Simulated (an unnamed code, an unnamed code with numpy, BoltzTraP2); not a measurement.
## NaAgBr2 (invented, alpha-NaFeO2 type): Seebeck coefficient, 900 K against p-type doping, fitted and tested on a withheld row

System: NaAgBr2 (invented, alpha-NaFeO2 type), 1 Na, 1 Ag and 2 Br in the cell, space group R-3m. Cell as run: a = 6.984, b = 6.984, c = 6.984 Å, angles 34.5, 34.5, 34.5°, 4 atoms. From the study “NaAgBr2 (invented, alpha-NaFeO2 type): band edges, effective masses and transport”.

Method: DFT PBEsol, scalar-relativistic, plane waves, PAW (unnamed code). Settings shared by all rows: cutoff 420 eV. At 300 K and 1e18 cm⁻³ the holes give a Lorenz number of 2.77e-8 V²/K², against 1.86e-8 for one parabolic band: non-parabolic or further bands raise it, and so does an edge that the interpolation resolves poorly, so the value is rough. Semilocal functionals usually give gaps that are too small, and light masses that are too light along with them. Spin–orbit coupling is left out, which can shift and split bands of the heavier elements. The structure was built on a prototype and is not known to exist; its stability against other structures was not tested.

Boltzmann transport in rigid bands with a constant relaxation time, without phonon drag. Mean of the diagonal.

Results; the value marked ? is withheld:

| p-type doping (cm⁻³) | Seebeck coefficient, 900 K (μV/K) |
| --- | --- |
| 1.000e17 | 1085.2 |
| 1.000e18 | 887.5 |
| 3.000e18 | ? |
| 1.000e19 | 689.1 |
| 3.000e19 | 594.5 |
| 1.000e20 | 490.8 |
| 3.000e20 | 396.2 |
| 1.000e21 | 292.7 |

Q: Fit the rows given and predict the Seebeck coefficient, 900 K at p-type doping = 3.000e18 cm⁻³.

**Law.** For a non-degenerate semiconductor the Seebeck coefficient moves by (k/e) ln 10 = 198 μV/K for each decade of carriers, a straight line in log10 n. Only rows with |S| over 200 μV/K (a picked bound, near the onset of degeneracy) and past any maximum of |S| are used. In symbols, S = c0 + c1 log10 n, with Seebeck coefficient, 900 K in μV/K.

**Fit.** Least squares on 7 rows: the means are 19.2791 for log10 n and 633.714 for the value; the sums about the means are Sxx = 11.8636 and Sxy = -2351.21. So c1 = Sxy/Sxx = -198.187 and c0 = 633.714 − c1 × 19.2791 = 4454.59.

| p-type doping (cm⁻³) | log10 n | computed | fit | computed − fit |
| --- | --- | --- | --- | --- |
| 1.000e17 | 17 | 1085.2 | 1085.41 | -0.21 |
| 1.000e18 | 18 | 887.5 | 887.22 | 0.28 |
| 1.000e19 | 19 | 689.1 | 689.04 | 0.06 |
| 3.000e19 | 19.477 | 594.5 | 594.50 | 0.00 |
| 1.000e20 | 20 | 490.8 | 490.85 | -0.05 |
| 3.000e20 | 20.477 | 396.2 | 396.31 | -0.11 |
| 1.000e21 | 21 | 292.7 | 292.66 | 0.04 |

The slope is -198 μV/K a decade, 100 % of the non-degenerate 198.

**Prediction.** At p-type doping = 3.000e18 cm⁻³, log10 n = 18.477, so the law predicts 792.69 μV/K. The computed value is 792.9 μV/K, 0.21 above the prediction (under 0.1 % of it). The row lies between fitted rows, so this is an interpolation. The miss is 1.5 times the rms residual of the fit, 0.14.

Measured cost of this study's runs, whether or not they are used above (unnamed code, PBEsol, NaAgBr2, 4 atoms, cutoff 420 eV), all on 2 threads of Intel Xeon Platinum 8488C (Sapphire Rapids), shared host:

| run | k-mesh | dense mesh | runs | wall time |
| --- | --- | --- | --- | --- |
| SCF | 6×6×6 | – | 1 | 1.6 s |
| cell relaxation | 9×9×9 | – | 3 | 9.8 to 34 s each |
| SCF, dense-mesh levels and bands, from a saved state | 9×9×9 | 18×18×18 | 1 | 28 s |
| SCF and states at listed k-points, from a saved state | 9×9×9 | – | 1 | 11 s |

[Hosts, paths, dates, database ids (printed as entryN), source tags and the programs' standing remarks are cut or masked in the printed files.]
